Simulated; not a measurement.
Entries from a set of simulations; values are calculated unless marked as measured.

**Sb in Ru(0001), 2x2: scattering by a point defect**

The cell holds 64 atoms: 63 Ru and 1 Sb. Cell: a = 5.412 Å, b = 5.412 Å, c = 34.255 Å, α = 90.0°, β = 90.0°, γ = 120.0°. It derives from Ru. Regions: lead, 40 atoms (40 Ru); scattering region, 24 atoms (23 Ru and 1 Sb). The structure is stacked along c, and the current runs across the ab planes.

| Property | Result |
| --- | --- |
| method | plane-wave DFT, PBE, PAW files; ballistic transport by layer matching (Landauer), zero bias; PAW set soft_1 (and 1 further level or step) |
| program | unnamed code |
| settings of one run | cutoff 420 eV, 5×5×1 k-mesh, Fermi-Dirac occupations, smearing width 0.1 eV, face Ru(0001), defect Sb, site substitutional, lateral cell 2x2, PAW set soft 1 |
| cost | 1 run, 7.4 min in all on 4 threads of Arm Neoverse V1, shared host (the runs of this entry) |
| notes | This run has no spin polarisation although its electron count is odd. |
| share of channels that pass, rigid | 0.571 |
| area resistance, rigid | 0.420 fΩ m² |
| resistivity per at.% from the area resistance, times 3/4, rigid | 5.88 µΩ cm |

The plane of defects adds 0.42 fΩ m². Scaled to one atomic per cent that is 7.8 µΩ cm as it stands and 5.9 with the factor 3/4 for isotropic scattering on a spherical Fermi surface; with the reflection in place of the resistance taken as linear in the density it would be 3.4. These are rough estimates of the dilute value, not bounds. One Sb in each 2x2 cell reflects 43 % of the lead's channels.

[Hosts, paths, dates, database ids (printed as entryN), source tags and the programs' standing remarks are cut or masked in the printed files.]
